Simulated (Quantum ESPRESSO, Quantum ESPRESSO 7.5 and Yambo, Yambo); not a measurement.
## Excitons of Sb (buckled honeycomb monolayer): kernels and approximations

How far does the k mesh set the exciton binding of Sb (buckled honeycomb monolayer)?

Method: PBE and many-body steps on it, plane waves, in Quantum ESPRESSO 7.5 and Yambo 5.3.0.

Report form: the programs' logs are mostly left out.

### Step 1. The structure

The cell holds 2 atoms: 2 Sb. Cell: a = 4.136 Å, b = 4.136 Å, c = 14.000 Å, α = 90.0°, β = 90.0°, γ = 120.0°. It derives from  ([{'formula': 'Sb', 'spacegroup': 166, 'source': 'prototype of the bulk crystal'}]). Vacuum lies along c.

The structure was relaxed with PBE. The runs that relaxed it are not among those shown.

### Step 2. Empty states on the mesh, 6×6×1 mesh, 130 bands

This step: Quantum ESPRESSO 7.5; DFT, PBE with spin-orbit coupling, plane waves, norm-conserving pseudopotentials.

The sums over transitions need many empty states on a uniform mesh; this step solves for them.

File pw.in:

```
&control
  calculation = 'nscf'
  prefix = 'x'
  outdir = 'o'
  pseudo_dir = 'pseudo'
/
&system
  ibrav = 0
  nat = 2
  ntyp = 1
  ecutwfc = 88.0
  nbnd = 130
  force_symmorphic = .true.
  noncolin = .true.
  lspinorb = .true.
/
&electrons
  conv_thr = 1e-9
  electron_maxstep = 80
  diago_full_acc = .true.
  diago_thr_init = 5e-6
/
ATOMIC_SPECIES
  Sb 121.76 Sb.upf
CELL_PARAMETERS angstrom
  4.1361780447 -0.0000000002 0.0000000000
  -2.0680890222 3.5820352614 0.0000000000
  0.0000000000 0.0000000000 14.0000000000
ATOMIC_POSITIONS crystal
  Sb 0.3333333333 0.6666666667 0.4417690703
  Sb 0.6666666667 0.3333333333 0.5582309297
K_POINTS automatic
  6 6 1 0 0 0
```

The run is started by

```console
> OMP_NUM_THREADS=1 mpirun -n 8 pw.x -nk 4 -in pw.in > pw.out
```

Wall time 2.4 min (8 MPI ranks of Arm Neoverse V1, shared host); peak memory 2.3 GiB.

Numbers from this step:

| Property | Result |
| --- | --- |
| gap | 1.069 eV |
| k of the valence top | 0, 0, 0 |
| k of the conduction bottom | 0, 0.3333, 0 |
| least direct gap | 1.239 eV |
| k points computed | 7 |
| lowest point of the top converged band, above the valence top | 19.10 eV |

On this mesh the gap is 1.069 eV.

The density comes from a self-consistent run that is not shown, made with spin-orbit coupling and fully relativistic files.

### Step 3. Conversion and set-up

This step: Yambo 5.3.0; conversion and set-up on PBE with spin-orbit coupling, plane waves, norm-conserving pseudopotentials.

The states are converted to the many-body program's format and the q mesh is built.

The run is started by

```console
> (cd o/x.save; p2y > p2y.log; mv SAVE ../..); yambo > setup.log
```

### Step 4. Screening and self-energy, 6×6×1 mesh, 130 bands, screening to 68 eV

Now the one-shot GW correction: screening in the RPA, then the self-energy of the levels asked for.

This step: G0W0 on PBE with spin-orbit coupling, plane waves, norm-conserving pseudopotentials.

File gw1.in:

```
HF_and_locXC
gw0
dyson
ppa
em1d
rim_cut
rim_w
RandQpts= 3000000
RandGvec= 100 RL
CUTGeo= "slab z"
RandGvecW= 9 RL
EXXRLvcs= 88 Ry
VXCRLvcs= 352 Ry
Chimod= "HARTREE"
% BndsRnXp
 1 | 130 |
%
NGsBlkXp= 5 Ry
% LongDrXp
 1 | 1 | 0 |
%
% GbndRnge
 1 | 130 |
%
DysSolver= "n"
ExtendOut
PPAPntXp= 27.21138 eV
% QPkrange
 1 | 1 | 43 | 50 |
 3 | 3 | 43 | 50 |
%
```

The run is started by

```console
> OMP_NUM_THREADS=4 mpirun -n 2 yambo -F gw1.in -J gw1 -C gw1 > gw1.log
```

Numbers from this step:

```
G0W0 gap on the points computed              : 1.738 eV
starting gap on the mesh                     : 1.069 eV
k of the valence top                         : 0, 0, 0
k of the conduction bottom                   : 0, 0.3333, 0
least direct G0W0 gap on the computed points : 2.202 eV
```

The gap on the mesh goes from 1.07 eV to 1.74 eV, a correction of +0.67 eV.

The gap opens by 0.669 eV; the next steps shift the empty bands rigidly by 0.963 eV, the correction at the start's least direct gap.

### Step 5. Excitons

Optical absorption needs the electron-hole interaction, solved here in a basis of vertical transitions on the mesh.

This step: Bethe-Salpeter equation on PBE with a scissors shift with spin-orbit coupling, plane waves, norm-conserving pseudopotentials.

File bse2.in:

```
optics
bss
bse
em1s
dipoles
rim_cut
rim_w
RandQpts= 3000000
RandGvec= 100 RL
CUTGeo= "slab z"
RandGvecW= 9 RL
Chimod= "HARTREE"
BSKmod= "SEX"
BSEmod= "resonant"
BSSmod= "d"
BSENGexx= 30 Ry
BSENGBlk= 5 Ry
% BSEQptR
 1 | 1 |
%
% BSEBands
 41 | 56 |
%
% BEnRange
 0 | 7 | eV
%
% BDmRange
 0.1 | 0.1 | eV
%
BEnSteps= 141
% BLongDir
 1 | 0 | 0 |
%
% BndsRnXs
 1 | 84 |
%
NGsBlkXs= 5 Ry
% LongDrXs
 1 | 1 | 0 |
%
% KfnQP_E
 0.963 | 1.0 | 1.0 |
%
WRbsWF
```

The run is started by

```console
> OMP_NUM_THREADS=4 mpirun -n 2 yambo -F bse2.in -J bse2 -C bse2 > bse2.log
```

Numbers from this step:

```yaml
transitions_in_the_window: 2160
direct_gap_of_the_transition_levels: 2.202 eV
lowest_state: 1.408 eV
first_strong_exciton_over_a_fiftieth_of_the_strongest_listed: 1.408 eV
binding_of_the_lowest_state_below_the_direct_gap: 0.7948 eV
```

The lowest state lies at 1.408 eV, 0.795 eV under the direct gap.

Lines within 3 meV are set at the lowest of them, and the highest group, which the list may cut short, is left out. Exciton lines, with heights relative to the strongest:

```csv
position (eV),lines merged,"strength, relative"
1.407,2,7.7
1.418,2,100
1.719,1,0.0
1.733,2,77
1.738,1,0.0
2.009,1,0.1
2.016,1,0.0
2.023,2,6.9
2.066,2,12
2.101,2,49
2.123,1,0.3
2.133,1,0.0
2.137,2,0.0
2.145,2,7.8
```

The Im polarisability of the sheet has structure finer than the step of the table below, so its rows give means over 0.2 eV, whole bins alone (the curve runs from 0 to 7 eV). Peaks (eV: height): BSE 1.40: 28.1, 1.75: 23.5, 2.35: 32.0, 2.60: 34.2, 2.90: 23.7, 3.30: 21.9; no electron-hole interaction 2.20: 23.7, 3.00: 36.4, 3.65: 33.7, 4.20: 28.2.

Sheet polarisability (bohr); field along x; broadening 0.1 eV; transition window only. Limits: finite bands, cutoff and mesh; exciton not shown settled in the k mesh. Table of Im polarisability of the sheet by photon energy; means over each step:

```csv
photon energy (eV),BSE,no electron-hole interaction
0.2,0.496,0.205
0.4,0.645,0.239
0.6,0.887,0.282
0.8,1.34,0.341
1.0,2.42,0.423
1.2,6.78,0.545
1.4,22.9,0.744
1.6,17.1,1.12
1.8,18.4,2.05
2.0,17.8,6.10
2.2,25.8,18.8
2.4,29.0,10.9
2.6,30.1,10.3
2.8,21.5,10.7
3.0,16.8,29.4
3.2,15.7,19.1
3.4,17.9,26.4
3.6,10.9,29.5
3.8,5.83,17.8
4.0,5.96,13.6
4.2,6.13,24.5
4.4,4.98,16.3
4.6,6.13,7.26
4.8,5.33,8.13
5.0,3.66,7.38
5.2,4.16,6.53
5.4,2.54,7.82
5.6,1.95,5.71
5.8,2.31,4.37
6.0,1.76,6.51
6.2,0.934,4.67
6.4,1.13,3.39
6.6,1.25,3.73
6.8,1.45,2.25
```

### Step 6. Beyond Tamm-Dancoff

bse3.in, as its differences from bse2.in of step 5:

```diff
@@ -13,3 +13,3 @@
 BSKmod= "SEX"
-BSEmod= "resonant"
+BSEmod= "coupling"
 BSSmod= "d"
@@ -21,6 +21,6 @@
 % BSEBands
- 41 | 56 |
+ 41 | 52 |
 %
 % BEnRange
- 0 | 7 | eV
+ 0 | 6 | eV
 %
@@ -29,3 +29,3 @@
 %
-BEnSteps= 141
+BEnSteps= 121
 % BLongDir
```

The run is started by

```console
> OMP_NUM_THREADS=4 mpirun -n 2 yambo -F bse3.in -J bse3,bse2_W -C bse3 > bse3.log
```

This step gave:

```
transitions in the window                                      : 1296
direct gap of the transition levels                            : 2.202 eV
lowest state                                                   : 1.408 eV
first strong exciton (over a fiftieth of the strongest listed) : 1.408 eV
binding of the lowest state below the direct gap               : 0.7942 eV
```

The lowest state lies at 1.408 eV, 0.794 eV under the direct gap.

The Im polarisability of the sheet has structure finer than the step of the table below, so its rows give means over 0.25 eV, whole bins alone (the curve runs from 0 to 6 eV). Peaks (eV: height): BSE 1.400: 27.0, 1.750: 22.3, 2.350: 29.6, 2.600: 31.1, 2.850: 21.4, 3.300: 18.3; no electron-hole interaction 2.200: 23.6, 3.000: 36.4, 3.650: 33.6, 4.200: 28.2.

Sheet polarisability (bohr); field along x; broadening 0.1 eV; transition window only. Limits: finite bands, cutoff and mesh; exciton not shown settled in the k mesh. Table of Im polarisability of the sheet by photon energy; means over each step:

```csv
photon energy (eV),BSE,no electron-hole interaction
0.25,0.205,0.0602
0.50,0.475,0.127
0.75,0.949,0.209
1.00,2.22,0.321
1.25,10.2,0.496
1.50,19.9,0.824
1.75,17.9,1.68
2.00,17.2,6.61
2.25,25.5,16.9
2.50,27.2,10.9
2.75,21.0,9.42
3.00,15.3,27.1
3.25,14.8,20.4
3.50,11.0,28.2
3.75,5.48,22.0
4.00,4.82,14.4
4.25,4.39,23.5
4.50,4.05,10.8
4.75,4.26,7.62
5.00,2.64,7.25
5.25,2.40,6.89
5.50,1.05,6.79
5.75,1.08,4.27
```

### Step 7. Finite momentum (q 2)

bse4.in, as its differences from bse3.in of step 6:

```diff
@@ -13,3 +13,3 @@
 BSKmod= "SEX"
-BSEmod= "coupling"
+BSEmod= "resonant"
 BSSmod= "d"
@@ -18,3 +18,3 @@
 % BSEQptR
- 1 | 1 |
+ 2 | 2 |
 %
@@ -24,3 +24,3 @@
 % BEnRange
- 0 | 6 | eV
+ 0 | 5 | eV
 %
@@ -29,3 +29,3 @@
 %
-BEnSteps= 121
+BEnSteps= 101
 % BLongDir
```

The run is started by

```console
> OMP_NUM_THREADS=4 mpirun -n 2 yambo -F bse4.in -J bse4,bse2_W -C bse4 > bse4.log
```

Numbers from this step:

| Quantity | Value |
| --- | --- |
| transitions in the window | 1296 |
| lowest state | 1.642 eV |
| first strong exciton (over a fiftieth of the strongest listed) | 1.810 eV |

The lowest state lies at 1.642 eV.

### Step 8. Finite momentum (q 3)

bse5.in, as its differences from bse4.in of step 7:

```diff
@@ -18,3 +18,3 @@
 % BSEQptR
- 2 | 2 |
+ 3 | 3 |
 %
```

The run is started by

```console
> OMP_NUM_THREADS=4 mpirun -n 2 yambo -F bse5.in -J bse5,bse2_W -C bse5 > bse5.log
```

Numbers from this step:

- transitions in the window: 1296
- lowest state: 1.239 eV
- first strong exciton (over a fiftieth of the strongest listed): 1.266 eV

The lowest state lies at 1.239 eV.

The Im polarisability of the sheet has structure finer than the step of the table below, so its rows give means over 0.2 eV, whole bins alone (the curve runs from 0 to 5 eV). Peaks (eV: height): BSE 1.60: 0.0953, 2.50: 0.282, 2.85: 0.280, 3.60: 0.436, 4.20: 0.294; no electron-hole interaction 3.45: 0.393, 3.80: 0.374, 4.40: 0.580.

Sheet polarisability (bohr); longitudinal response along q; broadening 0.1 eV; transition window only; momentum transfer q number 3. Limits: finite bands, cutoff and mesh; exciton not shown settled in the k mesh. Im polarisability of the sheet against photon energy; means over each step:

```csv
photon energy (eV),BSE,no electron-hole interaction
0.2,0.00954,0.0112
0.4,0.0104,0.0119
0.6,0.0116,0.0127
0.8,0.0132,0.0137
1.0,0.0161,0.0148
1.2,0.0240,0.0161
1.4,0.0405,0.0178
1.6,0.0801,0.0201
1.8,0.0467,0.0245
2.0,0.0644,0.0366
2.2,0.184,0.0526
2.4,0.247,0.0853
2.6,0.245,0.0554
2.8,0.258,0.0795
3.0,0.271,0.195
3.2,0.225,0.234
3.4,0.250,0.350
3.6,0.401,0.329
3.8,0.264,0.349
4.0,0.240,0.290
4.2,0.283,0.367
4.4,0.216,0.548
4.6,0.218,0.413
4.8,0.202,0.404
```

### Step 9. RPA with local fields (no direct term)

File bse6.in:

```
optics
bss
bse
em1s
dipoles
rim_cut
rim_w
RandQpts= 3000000
RandGvec= 100 RL
CUTGeo= "slab z"
RandGvecW= 9 RL
Chimod= "HARTREE"
BSKmod= "HARTREE"
BSEmod= "resonant"
BSSmod= "h"
BSENGexx= 30 Ry
BSENGBlk= 5 Ry
% BSEQptR
 1 | 1 |
%
% BSEBands
 41 | 56 |
%
% BEnRange
 0 | 7 | eV
%
% BDmRange
 0.1 | 0.1 | eV
%
BEnSteps= 141
% BLongDir
 1 | 0 | 0 |
%
% BndsRnXs
 1 | 84 |
%
NGsBlkXs= 5 Ry
% LongDrXs
 1 | 1 | 0 |
%
% KfnQP_E
 0.963 | 1.0 | 1.0 |
%
BSHayTrs= -0.02
```

The run is started by

```console
> OMP_NUM_THREADS=4 mpirun -n 2 yambo -F bse6.in -J bse6,bse2_W -C bse6 > bse6.log
```

Numbers from this step:

```yaml
transitions_in_the_window: 2160
direct_gap_of_the_transition_levels: 2.202 eV
```

The Im polarisability of the sheet has structure finer than the step of the table below, so its rows give means over 0.25 eV, whole bins alone (the curve runs from 0 to 7 eV). Peaks (eV: height): BSE 2.200: 21.8, 3.050: 27.8, 3.650: 30.8, 4.350: 22.3, 5.400: 9.59, 6.600: 9.83; no electron-hole interaction 2.200: 23.7, 3.000: 36.4, 3.650: 33.7, 4.200: 28.2.

Sheet polarisability (bohr); field along x; broadening 0.1 eV; transition window only. Limits: finite bands, cutoff and mesh. Im polarisability of the sheet against photon energy; means over each step:

```csv
photon energy (eV),BSE,no electron-hole interaction
0.25,0.191,0.213
0.50,0.232,0.259
0.75,0.290,0.325
1.00,0.378,0.424
1.25,0.524,0.588
1.50,0.808,0.907
1.75,1.56,1.76
2.00,5.85,6.68
2.25,15.9,16.9
2.50,10.3,11.0
2.75,7.65,9.48
3.00,21.3,27.2
3.25,16.2,20.4
3.50,23.7,28.2
3.75,20.9,22.0
4.00,9.88,14.4
4.25,17.4,23.6
4.50,14.8,10.8
4.75,7.56,7.67
5.00,7.42,7.32
5.25,6.59,7.06
5.50,8.21,6.93
5.75,4.87,4.43
6.00,5.63,6.27
6.25,7.79,4.23
6.50,9.12,3.53
6.75,7.62,2.76
```

### Step 10. Negative scissors

File bse7.in:

```
optics
bss
bse
em1s
dipoles
rim_cut
rim_w
RandQpts= 3000000
RandGvec= 100 RL
CUTGeo= "slab z"
RandGvecW= 9 RL
Chimod= "HARTREE"
BSKmod= "SEX"
BSEmod= "resonant"
BSSmod= "d"
BSENGexx= 30 Ry
BSENGBlk= 5 Ry
% BSEQptR
 1 | 1 |
%
% BSEBands
 43 | 50 |
%
% BEnRange
 0 | 5 | eV
%
% BDmRange
 0.1 | 0.1 | eV
%
BEnSteps= 101
% BLongDir
 1 | 0 | 0 |
%
% BndsRnXs
 1 | 84 |
%
NGsBlkXs= 5 Ry
% LongDrXs
 1 | 1 | 0 |
%
% KfnQP_E
 -3.0 | 1.0 | 1.0 |
%
WRbsWF
```

The run is started by

```console
> OMP_NUM_THREADS=4 mpirun -n 2 yambo -F bse7.in -J bse7,bse2_W -C bse7 > bse7.log
```

The run stopped with an error.

The program's words: [ERROR] STOP signal received while in[09.01.05.03] Main kernel loop [ERROR] EMPTY WF index @ b41 k1 spin1 ID0 [ERROR] EMPTY WF index @ b41 k1 spin1 ID1

The fault put into this input: negative scissors.

### Step 11. Empty states on the mesh, 9×9×1 mesh, 66 bands

This step: Quantum ESPRESSO 7.5; DFT, PBE with spin-orbit coupling, plane waves, norm-conserving pseudopotentials.

pw.in: that of step 2 with these lines changed.

```diff
@@ -11,3 +11,3 @@
   ecutwfc = 88.0
-  nbnd = 130
+  nbnd = 66
   force_symmorphic = .true.
@@ -32,2 +32,2 @@
 K_POINTS automatic
-  6 6 1 0 0 0
+  9 9 1 0 0 0
```

The run is started by

```console
> OMP_NUM_THREADS=1 mpirun -n 8 pw.x -nk 4 -in pw.in > pw.out
```

It took 26 s on 8 MPI ranks; peak memory 1.5 GiB; 3.3 min of CPU time.

Numbers from this step:

* gap: 1.069 eV
* k of the valence top: 0, 0, 0
* k of the conduction bottom: 0, 0.3333, 0
* least direct gap: 1.239 eV
* k points computed: 12
* lowest point of the top converged band, above the valence top: 7.942 eV

On this mesh the gap is 1.069 eV.

### Step 12. Conversion and set-up

This step: Yambo 5.3.0; conversion and set-up on PBE with spin-orbit coupling, plane waves, norm-conserving pseudopotentials.

The run is started by

```console
> (cd o/x.save; p2y > p2y.log; mv SAVE ../..); yambo > setup.log
```

### Step 13. k mesh (9×9×1)

This step: Bethe-Salpeter equation on PBE with a scissors shift with spin-orbit coupling, plane waves, norm-conserving pseudopotentials.

File bse8.in:

```
optics
bss
bse
em1s
dipoles
rim_cut
rim_w
RandQpts= 3000000
RandGvec= 100 RL
CUTGeo= "slab z"
RandGvecW= 9 RL
Chimod= "HARTREE"
BSKmod= "SEX"
BSEmod= "resonant"
BSSmod= "d"
BSENGexx= 30 Ry
BSENGBlk= 4 Ry
% BSEQptR
 1 | 1 |
%
% BSEBands
 41 | 52 |
%
% BEnRange
 0 | 6 | eV
%
% BDmRange
 0.1 | 0.1 | eV
%
BEnSteps= 121
% BLongDir
 1 | 0 | 0 |
%
% BndsRnXs
 1 | 66 |
%
NGsBlkXs= 4 Ry
% LongDrXs
 1 | 1 | 0 |
%
% KfnQP_E
 0.963 | 1.0 | 1.0 |
%
WRbsWF
```

The run is started by

```console
> OMP_NUM_THREADS=4 mpirun -n 2 yambo -F bse8.in -J bse8 -C bse8 > bse8.log
```

This step gave:

| Quantity | Value |
| --- | --- |
| transitions in the window | 2916 |
| direct gap of the transition levels | 2.202 eV |
| lowest state | 1.508 eV |
| first strong exciton (over a fiftieth of the strongest listed) | 1.508 eV |
| binding of the lowest state below the direct gap | 0.6945 eV |

The lowest state lies at 1.508 eV, 0.695 eV under the direct gap.

The Im polarisability of the sheet has structure finer than the step of the table below, so its rows give means over 0.2 eV, whole bins alone (the curve runs from 0 to 6 eV). Peaks (eV: height): BSE 1.50: 15.4, 2.05: 21.4, 2.40: 34.7; no electron-hole interaction 2.20: 11.0, 3.10: 24.2, 3.35: 28.0, 4.15: 23.8.

Sheet polarisability (bohr); field along x; broadening 0.1 eV; transition window only. Limits: finite bands, cutoff and mesh; exciton not shown settled in the k mesh. The Im polarisability of the sheet by photon energy; means over each step:

```csv
photon energy (eV),BSE,no electron-hole interaction
0.2,0.343,0.151
0.4,0.430,0.174
0.6,0.561,0.203
0.8,0.779,0.240
1.0,1.20,0.291
1.2,2.37,0.365
1.4,8.35,0.479
1.6,12.0,0.683
1.8,14.7,1.15
2.0,18.8,3.03
2.2,18.7,8.84
2.4,31.9,5.64
2.6,27.0,6.71
2.8,16.7,11.1
3.0,16.1,17.5
3.2,16.5,21.7
3.4,15.3,23.7
3.6,9.76,18.4
3.8,8.13,14.8
4.0,6.67,15.6
4.2,6.25,20.8
4.4,6.53,13.0
4.6,7.36,12.5
4.8,4.20,10.1
5.0,2.86,8.75
5.2,2.82,9.21
5.4,1.90,9.13
5.6,1.74,5.65
5.8,0.873,5.46
```

The window of bands is narrower than in the first exciton run, so this row is not like for like with it.

(Continued in part 2 of 2.)

[Paths, hosts, dates, memory and timing lines, banners, echoed tables and standing remarks are left out of the program output.]

[Logs are printed without paths, hosts, clocks, repeated set-up lines and the standing remarks that a program may print on its own settings, such as how far it seeks lower states.]

[Runs of the session that timed out or met a known fault of the program may be left out.]

[Hosts, paths, dates, database ids (printed as entryN), source tags and the programs' standing remarks are cut or masked in the printed files.]
